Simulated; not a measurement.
# 1T-ZrS2 3 layers, AA: gap against displacement field D/eps0, fitted and tested on a withheld row

System: 1T-ZrS2 3 layers, AA, 6 S and 3 Zr in the cell. Cell as run: a = 3.682, b = 3.682, c = 60.258 Å, angles 90.0, 90.0, 120.0°, 9 atoms. From the study “The 3-layer 1T-ZrS2 (AA) between two gates”.

Method: plane-wave DFT, r2SCAN-D4, built-in PAW; response to a displacement field between two gates. Spin-orbit coupling is left out.

The smaller of the gaps on the path and on the k-mesh, counted as 0 under 0.03 eV.

Computed values, one withheld:

```csv
displacement field D/eps0 (V/nm),gap (eV)
0,1.4670
0.54285,1.3971
1.0857,1.2782
2.1714,?
4.3428,0.4917
```

Q: What gap should the row at displacement field D/eps0 = 2.1714 V/nm hold? Fit a suitable law to the other rows.

**Law.** A field shifts band edges to first order where they sit on different layers and to second order through mixing, so the gap is fitted as a parabola in the field. In symbols, E_g = c0 + c1 D + c2 D², with gap in eV.

**Fit.** Least squares on 4 rows gives c0 = 1.47269, c1 = -0.154218 and c2 = -0.016518.

```csv
displacement field D/eps0 (V/nm),computed,fit,computed − fit
0,1.4670,1.47269,-0.00569
0.54285,1.3971,1.38411,0.01299
1.0857,1.2782,1.28579,-0.00759
4.3428,0.4917,0.49142,0.00028
```

The linear term is -0.154 eV per V/nm and the quadratic one -0.0165 eV per (V/nm)².

**Prediction.** At displacement field D/eps0 = 2.1714 V/nm the law predicts 1.05994 eV. The computed value is 1.0186 eV, 0.04134 below the prediction (3.9 % of it). The row lies between fitted rows, so this is an interpolation.

So the prediction fails: the law follows the fitted rows but not this one.

Wall times in the study that this comes from, which may hold more runs than are used here (r2SCAN-D4, ZrS2, 9 atoms, k-mesh 24×24×1, cutoff 500 eV), all on 8 threads of Arm Neoverse V2, shared host:

| run | runs | wall time |
| --- | --- | --- |
| SCF, bands and DOS | 3 | 1.8 to 2.1 min each |
| SCF and bands | 2 | 97 s each |

[Logs are printed without paths, hosts, clocks, repeated set-up lines and the standing remarks that a program may print on its own settings, such as how far it seeks lower states.]

[Hosts, paths, dates, database ids (printed as entryN), source tags and the programs' standing remarks are cut or masked in the printed files.]

[Maps of the electrostatic potential energy from the program leave out the sawtooth potential of an applied field or a dipole correction, so their vacuum need not be flat; planar profiles and work functions include it.]
